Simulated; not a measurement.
# SiC/NbB2: a contact from a semiconductor to a metal, part 2 of 5

Aim: where the metal's Fermi level sits in the semiconductor's gap in SiC/NbB2, and what the stack passes. The semiconductor is SiC zinc blende(111), undoped, with its far face capped by hydrogen, and the metal is NbB2 AlB2(0001), with SiC wurtzite(0001) between them (whole bilayers). After relaxation the nearest pair at the metal is B–Si at 2.87 Å, at a slant, too long for a bond. The common net has a side of 3.09 Å, which strains the semiconductor by -0.2 %, the layer between by +0.0 % and the metal by -0.6 %, against typed lattice constants near PBE's. The first steps treat the bulk crystals alone.

PBE DFT, plane waves, PAW files; PAW set soft_1 (the session's first sound run).

So far: Set-up; Layer spacing of the electrode, 6 atoms, electrode SiC zinc blende(111).

**3. The strained electrode, 3 atoms, electrode NbB2 AlB2(0001)**

System of this step: NbB2. Symmetry: P6/mmm, No. 191, hexagonal system. Conventional cell: a = 3.090 Å, b = 3.090 Å, c = 3.335 Å, α = 90.00°, β = 90.00°, γ = 120.00°. Nearest to Nb lie 12 B at 2.44 Å. Nearest to B lie 3 B at 1.78 Å and 6 Nb at 2.44 Å. Farther neighbours are not listed.

The electrode is held to the junction's net and relaxed along the normal; its spacing is used for the ideal lead layers.

The input, input.yaml:

```yaml
crystal:
  lattice:
    - [3.09, 0.0, 0.0]
    - [-1.545, 2.6760184977, 0.0]
    - [0.0, 0.0, 3.3349453376]
  atoms:
    - { symbol: Nb, position: [0.0, 0.0, 0.0] }
    - { symbol: B, position: [0.3333333333, 0.6666666667, 0.5] }
    - { symbol: B, position: [0.6666666667, 0.3333333333, 0.5] }
kpoints:
  mp_grid: { grid: [12, 12, 9] }
scf:
  occupations: { method: fermi_dirac, width: 0.1 }
  max_iter: 150
hamiltonian:
  xc: pbe
  pseudopotentials: { kind: paw, paw: { folder: soft_1 } }
relax:
  f_tol: 0.01
  max_steps: 40
  cell: { fix: [a, b, angles] }
```

Started as:

```bash
$ dft run input.yaml --threads 4 --pin off --max-ram 10240MiB --backend cpu --events-out ev --progress --plain --runs-dir out
```

Numbers of over 12 decimals in the logs are rounded to 6 here.

What it wrote:

```text
[...]
Crystal: 3 atoms, lattice volume = 27.576 Å³
Basis set: ecut = 420 eV, 551 PW (Γ), exchange–correlation on 48×48×48 points (8 copies of the dense FFT grid, shifted against one another)
Bands: 14, of which v1, the nominal top of the filled ones, is band 10 counted from 1 (9 counted from 0)
Symmetry: 24 space group operations
[...]
k-points: 95 of 1296
[...]
SCF iter   1: F=—  HF=-4868.975430 eV  |F-HF|=—  |Δ(HF+E_count)|=         —  Δρ=1.31e-1  dr2=9.33e0  ethr=3.10e-3  ⟨swp⟩=5.0  Hψ=6454  notcnv=0
[...]
SCF iter   7: F=-4866.355464 eV  HF=-4866.355464 eV  |F-HF|=5.04e-8  |Δ(HF+E_count)|=   2.20e-7  Δρ=1.20e-5  dr2=5.96e-8  ethr=5.26e-10  ⟨swp⟩=4.8  Hψ=4688  notcnv=0
SCF 1 converged in 7 iterations: F = -4866.355464 eV  dr2 = 5.96e-8
[...]
relax step   1: F+E_penalty+E_count = -4866.35546393 eV  Δ(F+E_penalty+E_count) = +0.000e0 eV  max|allowed force component| = 1.234e-16 eV/Å  Δτ_max = 0.0000 Å  P = +3.095 GPa  Ω = 27.576 Å³  fix = [a, b, alpha, beta, gamma]  reactions: a +3.782, b +3.782 GPa  (7 SCF iters, dr2 threshold 1.00e-7 eV, accepted)
Crystal: 3 atoms, lattice volume = 27.713 Å³
Basis set: ecut = 420 eV, 563 PW (Γ), exchange–correlation on 48×48×48 points (8 copies of the dense FFT grid, shifted against one another)
[...]
SCF iter   6: F=-4866.355886 eV  HF=-4866.355886 eV  |F-HF|=6.37e-12  |Δ(HF+E_count)|=  1.00e-10  Δρ=2.24e-7  dr2=9.01e-12  ethr=3.17e-12  ⟨swp⟩=1.0  Hψ=3581  notcnv=0
SCF 2 converged in 6 iterations: F = -4866.355886 eV  dr2 = 9.01e-12
relax step   2: F+E_penalty+E_count = -4866.35588614 eV  Δ(F+E_penalty+E_count) = -4.222e-4 eV  max|allowed force component| = 1.419e-16 eV/Å  Δτ_max = 0.0000 Å  P = +1.726 GPa  Ω = 27.713 Å³  energy of the carried Pulay correction = -1.059e-4 eV  fix = [a, b, alpha, beta, gamma]  reactions: a +2.825, b +2.825 GPa  (6 SCF iters, dr2 threshold 3.00e-7 eV, accepted)
Crystal: 3 atoms, lattice volume = 27.684 Å³
[...]
SCF iter   6: F=-4866.355953 eV  HF=-4866.355953 eV  |F-HF|=9.09e-13  |Δ(HF+E_count)|=  2.73e-12  Δρ=4.99e-8  dr2=5.20e-13  ethr=1.00e-12  ⟨swp⟩=1.0  Hψ=3040  notcnv=0
SCF 3 converged in 6 iterations: F = -4866.355953 eV  dr2 = 5.20e-13
relax step   3: F+E_penalty+E_count = -4866.35595313 eV  Δ(F+E_penalty+E_count) = -6.699e-5 eV  max|allowed force component| = 1.419e-16 eV/Å  Δτ_max = 0.0000 Å  P = +2.017 GPa  Ω = 27.684 Å³  energy of the carried Pulay correction = -8.311e-5 eV  fix = [a, b, alpha, beta, gamma]  reactions: a +3.029, b +3.029 GPa  (6 SCF iters, dr2 threshold 3.00e-7 eV, accepted)
[...]
SCF iter   8: F=-4866.356053 eV  HF=-4866.356053 eV  |F-HF|=0.00e0  |Δ(HF+E_count)|=  9.09e-13  Δρ=2.78e-10  dr2=3.20e-17  ethr=1.00e-12  ⟨swp⟩=2.0  Hψ=3517  notcnv=0
SCF 4 converged in 8 iterations: F = -4866.356053 eV  dr2 = 3.20e-17
relax step   4: F+E_penalty+E_count = -4866.35605287 eV  Δ(F+E_penalty+E_count) = -9.974e-5 eV  max|allowed force component| = 1.727e-16 eV/Å  Δτ_max = 0.0000 Å  P = +2.022 GPa  Ω = 27.684 Å³  fix = [a, b, alpha, beta, gamma]  reactions: a +3.032, b +3.032 GPa  stress off target by 1.87e-3 GPa on what of the cell is left free  SCF on the basis re-selected at this cell (its energy is not comparable with the rows above)  (8 SCF iters)
basis re-selected at this cell: Δ(F+E_penalty+E_count) = -9.974e-5 eV, ΔP = +0.005 GPa vs the last step (what re-selecting the basis moved, of the pressure what is left beyond the Pulay correction that the steps carried, after the strain that the cell walked since its last selection, with what the two solves' SCF thresholds leave and, on support functions, any second-order correction that the steps lacked; it is no m [...]
SCF converged after 8 iterations
Free energy (F): -4866.356053 eV
[...]
Internal energy: -4866.322765 eV  (E = F + TS)
E sigma→0 (E₀):  -4866.339409 eV
Entropy (-TS):   -0.033288 eV (-11.096 meV/atom)
Fermi energy:    18.439438 eV
[...]
--- Stress (GPa, compression-positive) ---
        3.032196      -0.000000       0.000000
       -0.000000       3.032196       0.000000
        0.000000       0.000000       0.001868
  P = ⅓ Tr σ = 2.0221 GPa (20.221 kbar)
--- Relaxed structure (3 steps of the walk, 3 accepted, 1 SCFs on fresh bases) ---
[...]
cell:  # Å, volume = 27.6838 Å³
    - [3.090000, 0, 0.0]
    - [-1.545000, 2.676018, 0.0]
    - [0.0, 0.0, 3.347948]
  atoms:
    - { symbol: Nb, position: [0, 0, 0.0] }
    - { symbol: B, position: [0.333333, 0.666667, 0.500000] }
    - { symbol: B, position: [0.666667, 0.333333, 0.500000] }
```

Run time: 4.9 s. Hardware: 4 threads of Arm Neoverse N1, shared host; peak memory 0.34 GiB.

The steps of the relaxation:

```
step  energy less that of the first step (eV)  largest force component (eV/Å)  pressure (GPa)  volume (Å³)
   1                                   0.0000                          0.0000            3.10        27.58
   2                                  -0.0004                          0.0000            1.73        27.71
   3                                  -0.0005                          0.0000            2.02        27.68
  4*                                  -0.0006                          0.0000            2.02        27.68
```

Relaxation steps marked * repeat the geometry before them on a plane-wave basis chosen anew for their cell, so energy and pressure can jump there.

The run keeps the 24 symmetry operations that it works with, so distortions that break them were not tested.

```
conventional cell, symmetrised  before  after  change
                         a (Å)   3.090  3.090  +0.0 %
                         b (Å)   3.090  3.090  +0.0 %
                         c (Å)   3.335  3.348  +0.4 %
              volume (Å³/atom)    9.19   9.23  +0.4 %
```

The relaxed structure:

```
Nb B
1.0
     3.09000    0.00000    0.00000
    -1.54500    2.67602    0.00000
     0.00000    0.00000    3.34795
Nb B
1 2
Direct
  0.00000 0.00000 0.00000
  0.33333 0.66667 0.50000
  0.66667 0.33333 0.50000
```

Numbers from this step:

| Quantity | Value |
| --- | --- |
| free energy | -4866.3561 eV |
| Fermi energy | 18.44 eV |
| pressure | 2.022 GPa |

The cell grew by 0.4 % in volume.

**4. Relaxing the interfaces**

System of this step: SiC/NbB2. The cell holds 23 atoms: 7 C, 7 Si, 6 B, 2 Nb and 1 H. Cell: a = 3.090 Å, b = 3.090 Å, c = 39.617 Å, α = 90.0°, β = 90.0°, γ = 120.0°. Vacuum lies along c.

The bonds at the contact set its dipole, and with it the barrier heights, so the interface is relaxed first in a short slab. The dipole correction removes the field between the unlike outer faces.

The input, input.yaml:

```yaml
crystal:
  lattice:
    - [3.09, 0.0, 0.0]
    - [-1.545, 2.6760184977, 0.0]
    - [0.0, 0.0, 39.6174536749]
  atoms:
    - { symbol: C, position: [0.0, 0.0, 0.201931201] }
    - { symbol: Si, position: [0.33333333, 0.66666667, 0.2179144846] }
    - { symbol: C, position: [0.33333333, 0.66666667, 0.2658643356] }
    - { symbol: Si, position: [0.66666667, 0.33333333, 0.2818476193] }
    - { symbol: C, position: [0.66666667, 0.33333333, 0.3297974702] }
    - { symbol: Si, position: [0.0, 0.0, 0.3457807539] }
    - { symbol: C, position: [0.0, 0.0, 0.3942442421] }
    - { symbol: Si, position: [0.33333333, 0.66666667, 0.4099850317] }
    - { symbol: C, position: [0.33333333, 0.66666667, 0.4582311914] }
    - { symbol: Si, position: [0.0, 0.0, 0.473971981] }
    - { symbol: C, position: [0.0, 0.0, 0.5222181408] }
    - { symbol: Si, position: [0.33333333, 0.66666667, 0.5379589303] }
    - { symbol: C, position: [0.33333333, 0.66666667, 0.5862050901] }
    - { symbol: Si, position: [0.0, 0.0, 0.6019458796] }
    - { symbol: B, position: [0.33333333, 0.66666667, 0.6297114197] }
    - { symbol: B, position: [0.66666667, 0.33333333, 0.6297114197] }
    - { symbol: Nb, position: [0.0, 0.0, 0.6718007646] }
    - { symbol: B, position: [0.33333333, 0.66666667, 0.7138901094] }
    - { symbol: B, position: [0.66666667, 0.33333333, 0.7138901094] }
    - { symbol: Nb, position: [0.0, 0.0, 0.7559794542] }
    - { symbol: B, position: [0.33333333, 0.66666667, 0.798068799] }
    - { symbol: B, position: [0.66666667, 0.33333333, 0.798068799] }
    - { symbol: H, position: [0.0, 0.0, 0.1741656608] }
kpoints:
  mp_grid: { grid: [8, 8, 1] }
scf:
  occupations: { method: fermi_dirac, width: 0.1 }
  max_iter: 150
hamiltonian:
  xc: pbe
  pseudopotentials: { kind: paw, paw: { folder: soft_1 } }
efield:
  axis: 3
  dipole_correction: true
relax:
  f_tol: 0.04
  max_steps: 60
output:
  forces: true
```

What it wrote:

```text
[...]
Crystal: 23 atoms, lattice volume = 327.593 Å³
Basis set: ecut = 420 eV, 6385 PW (Γ), exchange–correlation on 48×48×540 points (8 copies of the dense FFT grid, shifted against one another)
Bands: 74, of which v1, the nominal top of the filled ones, is band 51 counted from 1 (50 counted from 0)
Symmetry: 6 space group operations
[...]
k-points: 10 of 64 (time reversal used)
[...]
SCF iter   1: F=—  HF=-16286.084194 eV  |F-HF|=—  |Δ(HF+E_count)|=         —  Δρ=1.21e-1  dr2=8.12e1  ethr=3.10e-3  p=0.000 e·Å  D=7.42e-8 V/Å  ΔV_dip=-0.00 eV  dr2_dipole=8.71e-4  V_vac-E_F(+/−)=8.30/8.30 eV  ⟨swp⟩=9.0  Hψ=4568  notcnv=0  defer=57
efield: sawtooth ramp at fractional position 0.9361 (placed from the atoms, in the widest stretch of the axis that holds none; the zero of the levels goes with the place), width 0.1000; the density the first Hamiltonian is built on has a dipole p = 0.000 e·Å; the dipole correction subtracts the counter field D = 7.42e-8 V/Å, which shifts the + side's vacuum level by -0.00 eV against the − side's; the planar-averaged density in the ramp window peaks in size at 2.5e-5 e/Å³
[...]
SCF iter   2: F=—  HF=-16300.280522 eV  |F-HF|=—  |Δ(HF+E_count)|=    1.42e1  Δρ=1.39e-1  dr2=1.78e3  ethr=3.10e-3  p=-0.583 e·Å  D=-3.22e-1 V/Å  ΔV_dip=12.77 eV  dr2_dipole=3.56e3  V_vac-E_F(+/−)=8.09/-4.67 eV  ⟨swp⟩=16.6  Hψ=6459  notcnv=0  defer=127  recentre
[...]
SCF iter  17: F=-16264.654788 eV  HF=-16264.654807 eV  |F-HF|=1.92e-5  |Δ(HF+E_count)|=   1.48e-6  Δρ=2.85e-5  dr2=1.22e-5  ethr=3.96e-8  p=-0.173 e·Å  D=-9.55e-2 V/Å  ΔV_dip=3.78 eV  dr2_dipole=1.19e-5  V_vac-E_F(+/−)=6.19/2.41 eV  ⟨swp⟩=4.0  Hψ=2990  notcnv=0
SCF 1 converged in 17 iterations: F = -16264.654788 eV  dr2 = 1.22e-5
[...]
relax step   1: F+E_penalty+E_count = -16264.65478823 eV  Δ(F+E_penalty+E_count) = +0.000e0 eV  max|allowed force component| = 4.699e0 eV/Å  Δτ_max = 0.0000 Å  (17 SCF iters, dr2 threshold 4.00e-5 eV, accepted)
[...]
SCF iter   1: F=—  HF=-16265.699459 eV  |F-HF|=—  |Δ(HF+E_count)|=         —  Δρ=1.02e-2  dr2=1.40e0  ethr=1.47e-3  p=-0.173 e·Å  D=-9.55e-2 V/Å  ΔV_dip=3.78 eV  dr2_dipole=5.95e-2  V_vac-E_F(+/−)=6.15/2.36 eV  ⟨swp⟩=1.4  Hψ=3274  notcnv=0  defer=76
efield: sawtooth ramp at fractional position 0.9361 (handed on by an earlier solve), width 0.1000; the density the first Hamiltonian is built on has a dipole p = -0.173 e·Å; the dipole correction subtracts the counter field D = -9.55e-2 V/Å, which shifts the + side's vacuum level by +3.78 eV against the − side's; the planar-averaged density in the ramp window peaks in size at 7.6e-6 e/Å³
[...]
SCF iter   2: F=—  HF=-16265.603945 eV  |F-HF|=—  |Δ(HF+E_count)|=   9.55e-2  Δρ=6.71e-3  dr2=3.56e-1  ethr=1.38e-3  p=-0.199 e·Å  D=-1.10e-1 V/Å  ΔV_dip=4.35 eV  dr2_dipole=4.53e-3  V_vac-E_F(+/−)=6.18/1.84 eV  ⟨swp⟩=3.4  Hψ=1427  notcnv=0  defer=75
[...]
SCF iter   6: F=-16265.504947 eV  HF=-16265.505001 eV  |F-HF|=5.41e-5  |Δ(HF+E_count)|=   6.53e-5  Δρ=6.79e-5  dr2=6.38e-5  ethr=9.90e-8  p=-0.179 e·Å  D=-9.90e-2 V/Å  ΔV_dip=3.92 eV  dr2_dipole=1.19e-6  V_vac-E_F(+/−)=6.16/2.24 eV  ⟨swp⟩=4.7  Hψ=3346  notcnv=0
SCF 2 converged in 6 iterations: F = -16265.504947 eV  dr2 = 6.38e-5
relax step   2: F+E_penalty+E_count = -16265.50494665 eV  Δ(F+E_penalty+E_count) = -8.502e-1 eV  max|allowed force component| = 2.578e0 eV/Å  Δτ_max = 0.1487 Å  (6 SCF iters, dr2 threshold 1.00e-4 eV, accepted)
[...]
SCF iter   6: F=-16266.233026 eV  HF=-16266.233112 eV  |F-HF|=8.54e-5  |Δ(HF+E_count)|=   6.33e-5  Δρ=8.00e-5  dr2=7.21e-5  ethr=9.90e-8  p=-0.179 e·Å  D=-9.86e-2 V/Å  ΔV_dip=3.91 eV  dr2_dipole=2.47e-5  V_vac-E_F(+/−)=6.18/2.27 eV  ⟨swp⟩=4.4  Hψ=3322  notcnv=0
SCF 3 converged in 6 iterations: F = -16266.233026 eV  dr2 = 7.21e-5
relax step   3: F+E_penalty+E_count = -16266.23302617 eV  Δ(F+E_penalty+E_count) = -7.281e-1 eV  max|allowed force component| = 1.761e0 eV/Å  Δτ_max = 0.1947 Å  (6 SCF iters, dr2 threshold 1.00e-4 eV, accepted)
[...]
relax step   4: F+E_penalty+E_count = -16266.95520327 eV  Δ(F+E_penalty+E_count) = -7.222e-1 eV  max|allowed force component| = 1.752e0 eV/Å  Δτ_max = 0.2000 Å  (8 SCF iters, dr2 threshold 1.00e-4 eV, accepted)
[...]
relax step   5: F+E_penalty+E_count = -16267.54282867 eV  Δ(F+E_penalty+E_count) = -5.876e-1 eV  max|allowed force component| = 9.976e-1 eV/Å  Δτ_max = 0.1937 Å  (8 SCF iters, dr2 threshold 1.00e-4 eV, accepted)
[...]
relax step   6: F+E_penalty+E_count = -16267.89880085 eV  Δ(F+E_penalty+E_count) = -3.560e-1 eV  max|allowed force component| = 5.576e-1 eV/Å  Δτ_max = 0.2000 Å  (9 SCF iters, dr2 threshold 1.00e-4 eV, accepted)
[...]
relax step   7: F+E_penalty+E_count = -16268.05140093 eV  Δ(F+E_penalty+E_count) = -1.526e-1 eV  max|allowed force component| = 2.721e-1 eV/Å  Δτ_max = 0.2000 Å  (12 SCF iters, dr2 threshold 9.71e-5 eV, accepted)
[...]
relax step   8: F+E_penalty+E_count = -16268.06413674 eV  Δ(F+E_penalty+E_count) = -1.274e-2 eV  max|allowed force component| = 3.974e-1 eV/Å  Δτ_max = 0.1068 Å  (18 SCF iters, dr2 threshold 1.76e-5 eV, accepted)
[...]
relax step   9: F+E_penalty+E_count = -16268.06929635 eV  Δ(F+E_penalty+E_count) = -5.160e-3 eV  max|allowed force component| = 1.236e-1 eV/Å  Δτ_max = 0.0169 Å  (7 SCF iters, dr2 threshold 3.76e-5 eV, accepted)
SCF iter   1: F=—  HF=-16268.071921 eV  |F-HF|=—  |Δ(HF+E_count)|=         —  Δρ=1.11e-3  dr2=6.68e-3  ethr=3.75e-4  p=-0.158 e·Å  D=-8.74e-2 V/Å  ΔV_dip=3.46 eV  dr2_dipole=4.56e-4  V_vac-E_F(+/−)=6.18/2.72 eV  ⟨swp⟩=2.1  Hψ=1082  notcnv=0  defer=99
[...]
SCF iter  10: F=-16268.070537 eV  HF=-16268.070537 eV  |F-HF|=2.77e-8  |Δ(HF+E_count)|=   2.51e-8  Δρ=2.32e-6  dr2=1.58e-8  ethr=9.90e-11  p=-0.161 e·Å  D=-8.92e-2 V/Å  ΔV_dip=3.53 eV  dr2_dipole=4.99e-9  V_vac-E_F(+/−)=6.18/2.65 eV  ⟨swp⟩=5.2  Hψ=2468  notcnv=0
[...]
SCF 10 converged in 10 iterations: F = -16268.070537 eV  dr2 = 1.58e-8
relax step  10: F+E_penalty+E_count = -16268.07053742 eV  Δ(F+E_penalty+E_count) = -1.241e-3 eV  max|allowed force component| = 8.380e-3 eV/Å  Δτ_max = 0.0147 Å  (10 SCF iters, accepted)
SCF converged after 10 iterations
Free energy (F): -16268.070537 eV
[...]
Internal energy: -16267.973878 eV  (E = F + TS)
E sigma→0 (E₀):  -16268.022208 eV
Entropy (-TS):   -0.096659 eV (-4.203 meV/atom)
Fermi energy:    6.808623 eV
Dipole field:    D = -0.089258 V/Å  (p = -0.161593 e·Å, saw-weighted, corrected)
Work function:   Φ+ = 6.1841 eV   Φ− = 2.6482 eV
Levels:          The Fermi level and band energies are counted from a zero that moves with the ramp; work functions are not
Vacuum region:   at the solve's end the planar-averaged density reaches 2.16e-5 e/Å³ inside the ramp window [0.9132, 0.0637] (bound 1e-5 e/Å³)
[...]
--- Forces (eV/Å), atoms counted from 1 ---
  atom   1  C      0.00000000    -0.00000000    -0.00036145
  atom   2  Si     0.00000000     0.00000000     0.00034087
  atom   3  C      0.00000000    -0.00000000     0.00170985
  atom   4  Si     0.00000000     0.00000000    -0.00233234
  atom   5  C      0.00000000    -0.00000000     0.00446690
  atom   6  Si     0.00000000     0.00000000    -0.00051504
  atom   7  C      0.00000000    -0.00000000    -0.00129871
  atom   8  Si     0.00000000     0.00000000     0.00250335
  atom   9  C      0.00000000     0.00000000    -0.00311924
  atom  10  Si     0.00000000    -0.00000000     0.00618290
  atom  11  C      0.00000000    -0.00000000    -0.00837891
  atom  12  Si     0.00000000     0.00000000     0.00541424
  atom  13  C      0.00000000     0.00000000    -0.00176780
  atom  14  Si     0.00000000    -0.00000000     0.00352238
  atom  15  B      0.00000000    -0.00000000    -0.00058566
  atom  16  B      0.00000000     0.00000000     0.00513722
  atom  17  Nb    -0.00000000    -0.00000000    -0.00563108
  atom  18  B      0.00000000    -0.00000000    -0.00310946
  atom  19  B      0.00000000     0.00000000    -0.00064113
  atom  20  Nb     0.00000000     0.00000000    -0.00095588
  atom  21  B      0.00000000    -0.00000000    -0.00129423
  atom  22  B      0.00000000     0.00000000    -0.00017660
  atom  23  H      0.00000000     0.00000000     0.00092261
  max |Σ_I F_I| component: 3.28e-5 eV/Å
--- Relaxed structure (10 steps of the walk, 10 accepted, 0 SCFs on fresh bases) ---
  F+E_penalty+E_count = -16268.07053742 eV   max|allowed force component| = 8.380e-3 eV/Å
  atoms:
    - { symbol: C, position: [4.18703841580844e-17, -1.5145764903786014e-17, 0.192164] }
    - { symbol: Si, position: [0.333333, 0.666667, 0.207253] }
    - { symbol: C, position: [0.333333, 0.666667, 0.255085] }
    - { symbol: Si, position: [0.666667, 0.333333, 0.271112] }
    - { symbol: C, position: [0.666667, 0.333333, 0.318965] }
    - { symbol: Si, position: [4.013030930751355e-17, -1.5145764903786024e-17, 0.334955] }
    - { symbol: C, position: [3.9136799812460346e-17, -1.5145764903786024e-17, 0.382814] }
    - { symbol: Si, position: [0.333333, 0.666667, 0.398910] }
    - { symbol: C, position: [0.333333, 0.666667, 0.446914] }
    - { symbol: Si, position: [3.9883015812476356e-17, -1.5145764903786036e-17, 0.462995] }
    - { symbol: C, position: [3.951067815759337e-17, -1.5145764903786036e-17, 0.511015] }
    - { symbol: Si, position: [0.333333, 0.666667, 0.527121] }
    - { symbol: C, position: [0.333333, 0.666667, 0.575387] }
[...]
- { symbol: B, position: [0.333333, 0.666667, 0.650503] }
    - { symbol: B, position: [0.666667, 0.333333, 0.648824] }
    - { symbol: Nb, position: [9.286926271921545e-17, -1.5145764903786353e-17, 0.693061] }
    - { symbol: B, position: [0.333333, 0.666667, 0.734481] }
    - { symbol: B, position: [0.666667, 0.333333, 0.734238] }
    - { symbol: Nb, position: [9.055243410540372e-17, -1.5145764903785934e-17, 0.775830] }
    - { symbol: B, position: [0.333333, 0.666667, 0.817574] }
    - { symbol: B, position: [0.666667, 0.333333, 0.817613] }
    - { symbol: H, position: [4.162639481963485e-17, -1.514576490378601e-17, 0.164250] }
```

Run time: 2.7 min. Hardware: 4 threads; peak memory 0.9 GiB; 10 min of CPU time.

Step by step:

```
step  energy less that of the first step (eV)  largest force component (eV/Å)
   1                                   0.0000                          4.6990
   2                                  -0.8502                          2.5780
   3                                  -1.5782                          1.7608
   4                                  -2.3004                          1.7515
   5                                  -2.8880                          0.9976
   6                                  -3.2440                          0.5576
   7                                  -3.3966                          0.2721
   8                                  -3.4093                          0.3974
   9                                  -3.4145                          0.1236
  10                                  -3.4157                          0.0084
```

Forces are held to the 6 operations that the run works with; a distortion that breaks them can't arise in this run.

The atoms that moved most (Å):

```
atom     dx     dy     dz  length
Nb17  0.000  0.000  0.842   0.842
 B15  0.000  0.000  0.824   0.824
 B18  0.000  0.000  0.816   0.816
 B19  0.000  0.000  0.806   0.806
Nb20  0.000  0.000  0.786   0.786
 B22  0.000  0.000  0.774   0.774
 B21  0.000  0.000  0.773   0.773
 B16  0.000  0.000  0.757   0.757
```

This step gave:

| Item | Value |
| --- | --- |
| free energy | -16268.0705 eV |
| Fermi energy | 6.809 eV |

The largest force component on a free atom ends at 0.0084 eV/Å. At one or more of this run's solves the program warned of density in the dipole ramp over its bound, where dipole, forces and levels can be off.

[end of part 2 of 5]

[Logs are printed without paths, hosts, clocks, repeated set-up lines and the standing remarks that a program may print on its own settings, such as how far it seeks lower states.]

[Hosts, paths, dates, database ids (printed as entryN), source tags and the programs' standing remarks are cut or masked in the printed files.]
